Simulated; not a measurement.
# Calculated records

**Relaxing random alloy of the tetragonal HfO2 with Si on Hf sites line, x = 0.0938 (96 atoms)**

The cell holds 96 atoms: 29 Hf, 64 O and 3 Si. Cell: a = 10.431 Å, b = 10.138 Å, c = 10.139 Å, α = 90.0°, β = 90.0°, γ = 90.0°. It derives from HfO2 (tetragonal HfO2 with Si on Hf sites) and SiO2, repeated 2×2×2. tetragonal HfO2 with Si on Hf sites: 96 atoms, 3 of 32 Hf sites given to Si at random, cell and internal coordinates interpolated linearly between the end members (Vegard's rule), displaced by a Gaussian of 0.02 Å. Lattice constants are starting values near those of PBE; then relaxed.

- method: Kohn-Sham DFT, PBE, PAW (set soft_2), plane waves (and 3 further levels or steps)
- program: unnamed code
- settings of one run: cutoff 420 eV, 2×2×2 k-mesh, Fermi-Dirac occupations, smearing width 0.025 eV, threads 6, repeats 1×1×1, PAW set soft 2
- cost: 8 runs, 3.2 min in all on 1 × NVIDIA H100 80GB HBM3 with 6 threads of AMD EPYC 7R13 (Zen 3), shared host (the runs of this entry)
- notes: The highest filled and lowest empty levels differ by 4.52 eV (on the run’s k-points); a semilocal functional tends to put such gaps too low. The host structure and its lattice constant were typed by rule, without a check against the phase diagram. Spin–orbit coupling is left out, which matters for the levels of the heavy elements.
- energy change in the relaxation: -151.1 meV/atom
- r.m.s. displacement: 0.346 Å
- largest displacement: 0.546 Å
- free energy per atom: -5149.0115 eV/atom
- density: 9.733 g/cm³
- pressure: 0.003182 GPa
- r.m.s. force component: 0.0007 eV/Å
- spacing of highest filled and lowest empty level: 4.521 eV
- wall time of the 8 DFT runs: 3.2 min

Relaxation lowers the energy by 151 meV/atom and moves atoms by 0.35 Å r.m.s.; the r.m.s. force component goes from 0.72 to 7.0e-4 eV/Å. Displacements are taken in the final cell, so they leave out its strain. By the final cutoffs 0 of 241 bonded pairs parted and 3 joined. The cell grew by 1.4 % in volume.

**Random alloy of the tetragonal HfO2 with Si on Hf sites line, x = 0.1875 (96 atoms): geometry optimisation**

The cell holds 96 atoms: 26 Hf, 64 O and 6 Si. Cell: a = 9.959 Å, b = 10.203 Å, c = 10.611 Å, α = 89.5°, β = 90.1°, γ = 89.4°. It derives from HfO2 (tetragonal HfO2 with Si on Hf sites) and SiO2, repeated 2×2×2. tetragonal HfO2 with Si on Hf sites: 96 atoms, 6 of 32 Hf sites given to Si at random, cell and internal coordinates interpolated linearly between the end members (Vegard's rule), displaced by a Gaussian of 0.02 Å. Lattice constants are starting values near those of PBE; then relaxed.

| Item | Value |
| --- | --- |
| method | Kohn-Sham DFT, PBE, PAW (set soft_2), plane waves (and 3 further levels or steps) |
| program | unnamed code |
| settings of one run | cutoff 420 eV, 2×2×2 k-mesh, Fermi-Dirac occupations, smearing width 0.025 eV, threads 6, repeats 1×1×1, PAW set soft 2 |
| cost | 8 runs, 3.5 min in all on 1 × NVIDIA H100 80GB HBM3 with 6 threads of AMD EPYC 7R13 (Zen 3), shared host (the runs of this entry) |
| notes | Between filled and empty levels lie 4.35 eV (on the run’s k-points); a semilocal functional tends to put such gaps too low. The host structure and its lattice constant were typed by rule, without a check against the phase diagram. Spin–orbit coupling is left out, which matters for the levels of the heavy elements. |
| energy change in the relaxation | -266.8 meV/atom |
| r.m.s. displacement | 0.444 Å |
| largest displacement | 0.891 Å |
| free energy per atom | -4677.4955 eV/atom |
| density | 8.983 g/cm³ |
| pressure | 0.02455 GPa |
| r.m.s. force component | 0.00196 eV/Å |
| spacing of highest filled and lowest empty level | 4.348 eV |
| wall time of the 8 DFT runs | 3.5 min |

Relaxation lowers the energy by 267 meV/atom and moves atoms by 0.44 Å r.m.s.; the r.m.s. force component goes from 0.97 to 0.0020 eV/Å. Displacements are taken in the final cell, so they leave out its strain. By the final cutoffs 21 of 232 bonded pairs parted and 1 joined. The cell grew by 4.0 % in volume.

[Hosts, paths, dates, database ids (printed as entryN), source tags and the programs' standing remarks are cut or masked in the printed files.]
